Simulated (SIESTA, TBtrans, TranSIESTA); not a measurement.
# Green-function transport: 4 layers of NaCl(001) between Na(100) leads, part 3 of 3

Wanted: T(E) and the current-voltage curve of 4 layers of NaCl(001) between Na(100) leads. The current runs along the third cell vector; the first and last atoms are layers of the leads.

SIESTA 5.4.2, TranSIESTA 5.4.2 and TBtrans 5.4.2; PBE, numerical atomic orbitals (DZP), PseudoDojo norm-conserving files converted to PSML; Green functions with half-infinite leads (the session's first sound run).

So far, conductance (G₀): step 4 (T(E) at 0 V) 0.00121. Also open channels of the lead: step 4 1.23.

### 5. The open system under bias

This step: PBE, numerical atomic orbitals (DZP), PseudoDojo norm-conserving files converted to PSML; open system by non-equilibrium Green functions (TranSIESTA 5.4.2).

The lower lead's level is set to +0.15 eV and the upper one's to -0.15 eV. The run starts from the density of the voltage before, since a large jump in bias often fails to converge.

The input, DEV.fdf:

```
SystemLabel DEV
NumberOfAtoms 20
NumberOfSpecies 2
%block ChemicalSpeciesLabel
  1 11 Na
  2 17 Cl
%endblock ChemicalSpeciesLabel
LatticeConstant 1.0 Ang
%block LatticeVectors
  4.200000 0.000000 0.000000
  0.000000 4.200000 0.000000
  0.000000 0.000000 36.950000
%endblock LatticeVectors
AtomicCoordinatesFormat Ang
%block AtomicCoordinatesAndAtomicSpecies
  0.000000 0.000000 1.050000 1
  2.100000 2.100000 3.150000 1
  0.000000 0.000000 5.250000 1
  2.100000 2.100000 7.350000 1
  0.000000 0.000000 9.450000 1
  2.100000 2.100000 11.550000 1
  2.100000 2.100000 14.350000 2
  0.000000 0.000000 14.350000 1
  0.000000 0.000000 17.100000 2
  2.100000 2.100000 17.100000 1
  2.100000 2.100000 19.850000 2
  0.000000 0.000000 19.850000 1
  0.000000 0.000000 22.600000 2
  2.100000 2.100000 22.600000 1
  0.000000 0.000000 25.400000 1
  2.100000 2.100000 27.500000 1
  0.000000 0.000000 29.600000 1
  2.100000 2.100000 31.700000 1
  0.000000 0.000000 33.800000 1
  2.100000 2.100000 35.900000 1
%endblock AtomicCoordinatesAndAtomicSpecies
XC.Functional GGA
XC.Authors PBE
PAO.BasisSize DZP
PAO.EnergyShift 0.01 Ry
PAO.SplitNorm 0.15
Mesh.Cutoff 300 Ry
ElectronicTemperature 300 K
Spin non-polarized
MaxSCFIterations 120
SCF.MustConverge true
SCF.DM.Tolerance 0.002
SCF.H.Tolerance 0.03 eV
TS.SCF.DM.Tolerance 0.0001
TS.SCF.H.Tolerance 3.675e-04 Ry
SCF.Mixer.Method Pulay
SCF.Mixer.Weight 0.05
SCF.Mixer.History 4
WriteMullikenPop 1
%block kgrid.MonkhorstPack
  6 0 0 0.0
  0 6 0 0.0
  0 0 2 0.0
%endblock kgrid.MonkhorstPack
%block TS.Elecs
  Left
  Right
%endblock TS.Elecs
%block TS.Elec.Left
  HS ELEC.TSHS
  DM-init bulk
  chemical-potential Left
  semi-inf-direction -A3
  electrode-position 1
  bulk true
  Eta 0.0001 eV
  Out-of-core true
  tbt.Out-of-core false
%endblock TS.Elec.Left
%block TS.Elec.Right
  HS ELEC.TSHS
  DM-init bulk
  chemical-potential Right
  semi-inf-direction +A3
  electrode-position end -1
  bulk true
  Eta 0.0001 eV
  Out-of-core true
  tbt.Out-of-core false
%endblock TS.Elec.Right
%block TS.ChemPots
  Left
  Right
%endblock TS.ChemPots
%block TS.ChemPot.Left
  mu V/2
  contour.eq
    begin
      C-Left
      T-Left
    end
%endblock TS.ChemPot.Left
%block TS.Contour.C-Left
  part circle
  from -80.0 eV + V/2 to -10 kT + V/2
  points 40
  method g-legendre
%endblock TS.Contour.C-Left
%block TS.Contour.T-Left
  part tail
  from prev to inf
  points 10
  method g-fermi
%endblock TS.Contour.T-Left
%block TS.ChemPot.Right
  mu -V/2
  contour.eq
    begin
      C-Right
      T-Right
    end
%endblock TS.ChemPot.Right
%block TS.Contour.C-Right
  part circle
  from -80.0 eV - V/2 to -10 kT - V/2
  points 40
  method g-legendre
%endblock TS.Contour.C-Right
%block TS.Contour.T-Right
  part tail
  from prev to inf
  points 10
  method g-fermi
%endblock TS.Contour.T-Right
TS.Elecs.Neglect.Principal true
TS.Contours.Eq.Pole 2.5 eV
%block TS.Contours.nEq
  neq
%endblock TS.Contours.nEq
%block TS.Contour.nEq.neq
  part line
  from -|V|/2 - 5 kT to |V|/2 + 5 kT
  delta 0.02 eV
  method mid-rule
%endblock TS.Contour.nEq.neq
Diag.ParallelOverK true
SaveElectrostaticPotential true
DM.UseSaveDM true
SolutionMethod transiesta
TS.Voltage 0.3 eV
TS.SCF.dQ.Converge false
TS.Contours.nEq.Eta 0.005 eV
```

On the command line:

```console
OMP_NUM_THREADS=1 mpirun -n 4 siesta DEV.fdf > main.scf0.3.out
```

The program printed:

```text
[set-up: chosen lines alone; mixer, timer, moment and ruler lines and repeats of a warning are left out throughout]
                           *  WELCOME TO SIESTA  *
reinit: Reading from file DEV.fdf
reinit: System Label: DEV
Semicore shell(s) with  8 electrons included in the valence for Na
# WARNING: This information might be incomplete!
siesta: System type = bulk
initatomlists: Number of atoms, orbitals, and projectors:     20   196   200
redata: Spin configuration                          = none
redata: Mesh Cutoff                                 =   300.0000 Ry
redata: Max. number of SCF Iter                     =      120
Total number of electrons:   172.000000
siesta: k-grid: Number of k-points = 46
Electrode: Left has very few k-points in the semi-infinite direction, at least 20 is recommended.
ts: Voltage                                         =    0.3000 Volts
ts: Electronic temperature                          =  300.000000 K
ts: Solution method                                 =    BTD
ts:           >> Electrodes <<
ts: >> Left
ts:   Semi-infinite direction for electrode         = negative wrt. E3
ts:   Chemical shift                                =    0.150000 eV
ts:   Electronic temperature                        =  300.000000 K
ts:   Bulk H, S in electrode region                 =    T
ts: >> Right
ts:   Semi-infinite direction for electrode         = positive wrt. E3
ts:   Chemical shift                                =   -0.150000 eV
ts:   Electronic temperature                        =  300.000000 K
ts:   Bulk H, S in electrode region                 =    T
ts:            >> Residual contour <<
ts:    Number of poles                              =   16
ts:    Number of poles                              =   16
ts:          >> Equilibrium contour <<
ts:         >> non-Equilibrium contour <<
 Left principal cell is perfect!
 Right principal cell is perfect!
Attempting to read DM, EDM from TSDE file... Succeeded...
                     *  WELCOME TO TRANSIESTA  *
InitMesh: MESH = 48 x 48 x 400 = 921600
InitMesh: Mesh cutoff (required, used) =   300.000   323.887 Ry
[...]
transiesta: Charge distribution, target =    172.00000
Total charge                  [Q]  :    172.00775
Device                        [D]  :     99.81362
Left                          [E1] :    35.78120
Left                 / device [C1] :     0.20645
Right                         [E2] :    35.78120
Right                / device [C2] :     0.20648
Other                         [O]  :      0.21880
Excess charge                [dQ]  :  7.75437E-03
ts-q:         D        E1        C1        E2        C2         dQ
ts-q:   228.294    35.781     0.405    35.781  -258.147 -0.130E+03
[...]
iscf     Eharris(eV)        E_KS(eV)     FreeEng(eV)     dDmax    Ef(eV) dHmax(eV)
ts-scf:    1   674460.687381   199770.693420   199770.693420 74.310812 -3.252279**********
ts-q:    57.583    35.781    -2.895    35.781    -0.006 -0.455E+02
ts-scf:    2    66802.046602      180.479749      180.479749267.038148 -3.252279**********
[... further lines left out ...]
ts-scf:  118   -17579.439097   -18546.358941   -18546.358941  2.626721 -3.252279229.202549
ts-q:    85.036    35.781    -6.684    35.781    -0.037 -0.219E+02
ts-scf:  119   -18771.757127   -18577.035124   -18577.035124  4.579006 -3.252279197.631357
ts-q:    87.443    35.781    -6.743    35.781    -0.015 -0.195E+02
ts-scf:  120   -19027.598722   -18719.105325   -18719.105325  4.557788 -3.252279108.625592
SCF_NOT_CONV: SCF did not converge in maximum number of steps (required).
[...]
Stopping Program from Node:    0
```

Elapsed: 5.9 min, on 4 MPI ranks of Arm Neoverse V2, shared host; peak memory 1 GiB.

The run stopped without converging, so none of its numbers is a property of the system.

Under bias the cycle did not settle; smaller steps in voltage or gentler mixing are the usual cure. The sweep ends here.

### 6. The junction at zero bias

Changed here: weight 0.3, history 3, bulk no. The mixing changes the road to self-consistency and should leave the result alone.

Edit DEV.fdf of step 5 so:

```diff
@@ -44,3 +44,3 @@
 Spin non-polarized
-MaxSCFIterations 120
+MaxSCFIterations 200
 SCF.MustConverge true
@@ -49,6 +49,6 @@
 TS.SCF.DM.Tolerance 0.0001
-TS.SCF.H.Tolerance 3.675e-04 Ry
+TS.SCF.H.Tolerance 2.205e-04 Ry
 SCF.Mixer.Method Pulay
-SCF.Mixer.Weight 0.05
-SCF.Mixer.History 4
+SCF.Mixer.Weight 0.3
+SCF.Mixer.History 3
 WriteMullikenPop 1
@@ -65,3 +65,2 @@
   HS ELEC.TSHS
-  DM-init bulk
   chemical-potential Left
@@ -69,3 +68,3 @@
   electrode-position 1
-  bulk true
+  bulk false
   Eta 0.0001 eV
@@ -76,3 +75,2 @@
   HS ELEC.TSHS
-  DM-init bulk
   chemical-potential Right
@@ -80,3 +78,3 @@
   electrode-position end -1
-  bulk true
+  bulk false
   Eta 0.0001 eV
@@ -144,3 +142,3 @@
 SolutionMethod transiesta
-TS.Voltage 0.3 eV
+TS.Voltage 0 eV
 TS.SCF.dQ.Converge false
```

On the command line:

```console
OMP_NUM_THREADS=1 mpirun -n 4 siesta DEV.fdf > main.v0.scf0.out
```

The program printed:

```text
[set-up: chosen lines alone; mixer, timer, moment and ruler lines and repeats of a warning are left out throughout]
                           *  WELCOME TO SIESTA  *
reinit: Reading from file DEV.fdf
reinit: System Label: DEV
Semicore shell(s) with  8 electrons included in the valence for Na
# WARNING: This information might be incomplete!
siesta: System type = bulk
initatomlists: Number of atoms, orbitals, and projectors:     20   196   200
redata: Spin configuration                          = none
redata: Mesh Cutoff                                 =   300.0000 Ry
redata: Max. number of SCF Iter                     =      200
Total number of electrons:   172.000000
siesta: k-grid: Number of k-points = 46
Electrode: Left has very few k-points in the semi-infinite direction, at least 20 is recommended.
ts: Voltage                                         =    0.0000 Volts
ts: Electronic temperature                          =  300.000000 K
ts: Solution method                                 =    BTD
ts:           >> Electrodes <<
ts: >> Left
ts:   Semi-infinite direction for electrode         = negative wrt. E3
ts:   Chemical shift                                =    0.000000 eV
ts:   Electronic temperature                        =  300.000000 K
ts:   Bulk H, S in electrode region                 =    F
ts: >> Right
ts:   Semi-infinite direction for electrode         = positive wrt. E3
ts:   Chemical shift                                =    0.000000 eV
ts:   Electronic temperature                        =  300.000000 K
ts:   Bulk H, S in electrode region                 =    F
ts:            >> Residual contour <<
ts:    Number of poles                              =   16
ts:          >> Equilibrium contour <<
 Left principal cell is perfect!
 Right principal cell is perfect!
Attempting to read DM, EDM from TSDE file... Failed...
Attempting to read DM from file... Failed...
transiesta: Initialization run using siesta
InitMesh: MESH = 48 x 48 x 400 = 921600
InitMesh: Mesh cutoff (required, used) =   300.000   323.887 Ry
[...]
iscf     Eharris(eV)        E_KS(eV)     FreeEng(eV)     dDmax    Ef(eV) dHmax(eV)
   scf:    1   -21701.350023   -21688.192347   -21688.204048  0.524103 -3.105378 14.215881
   scf:    2   -21221.748855   -21540.339455   -21540.352039  0.342482 -4.576180139.950972
   scf:    3   -21692.367327   -21689.360559   -21689.374387  0.276917 -3.056532  4.301023
   scf:    4   -21689.510704   -21689.551492   -21689.565347  0.026165 -3.154692  4.383605
   scf:    5   -21689.653849   -21689.612522   -21689.627139  0.016170 -3.138760  3.688706
[... further lines left out ...]
   scf:  196   -14046.421317   -17752.181439   -17752.194161 35.480410-12.031475731.480152
   scf:  197   -21184.995951   -20803.038731   -20803.044316  6.096302 -2.768143304.280689
   scf:  198    -6127.058539   -17446.875912   -17446.890586  3.141870 -3.294385484.083716
   scf:  199   -13694.554193   -19110.876968   -19110.889943  5.968939 -0.903789396.952270
   scf:  200   -22018.371080   -21407.750947   -21407.769579  5.703368  0.181500 88.213147
SCF_NOT_CONV: SCF did not converge in maximum number of steps (required).
[...]
Stopping Program from Node:    0
```

It took 3.6 min on 4 MPI ranks; peak memory 1 GiB.

The run stopped without converging, so none of its numbers is a property of the system.

The cycle did not settle within its cap; gentler mixing or a higher electronic temperature are the usual first tries.

### 7. Results

| Quantity | Value |
| --- | --- |
| conductance, first run | 0.00121 G₀ |

**Reading.** The zero-bias conductance is 0.00121 G0; for this first case no current-voltage curve was obtained, because fewer than two biased runs ended. The junction passes 0.098 % of what the lead's channels allow, which is tunnelling. The geometry stands as built, unrelaxed. The transverse mesh and the energy step were not refined, so the conductance is not shown to be converged. TranSIESTA warns that the electrodes have fewer than the 20 k-points along the current that it recommends. The barrier is strained to the lead's lattice, with one termination and registry; semilocal functionals give it too small a gap. Of the session's 6 records, 1 is not shown: repeated electrode runs and relaxations, cycles of the same form as earlier ones, some side tests of settings, or summaries that rest on unsound runs.

[Logs are printed without paths, hosts, clocks, repeated set-up lines and the standing remarks that a program may print on its own settings, such as how far it seeks lower states.]

[Hosts, paths, dates, database ids (printed as entryN), source tags and the programs' standing remarks are cut or masked in the printed files.]

[The hand estimate by Mott's formula is printed only where it lies within 25 % of the full integral.]
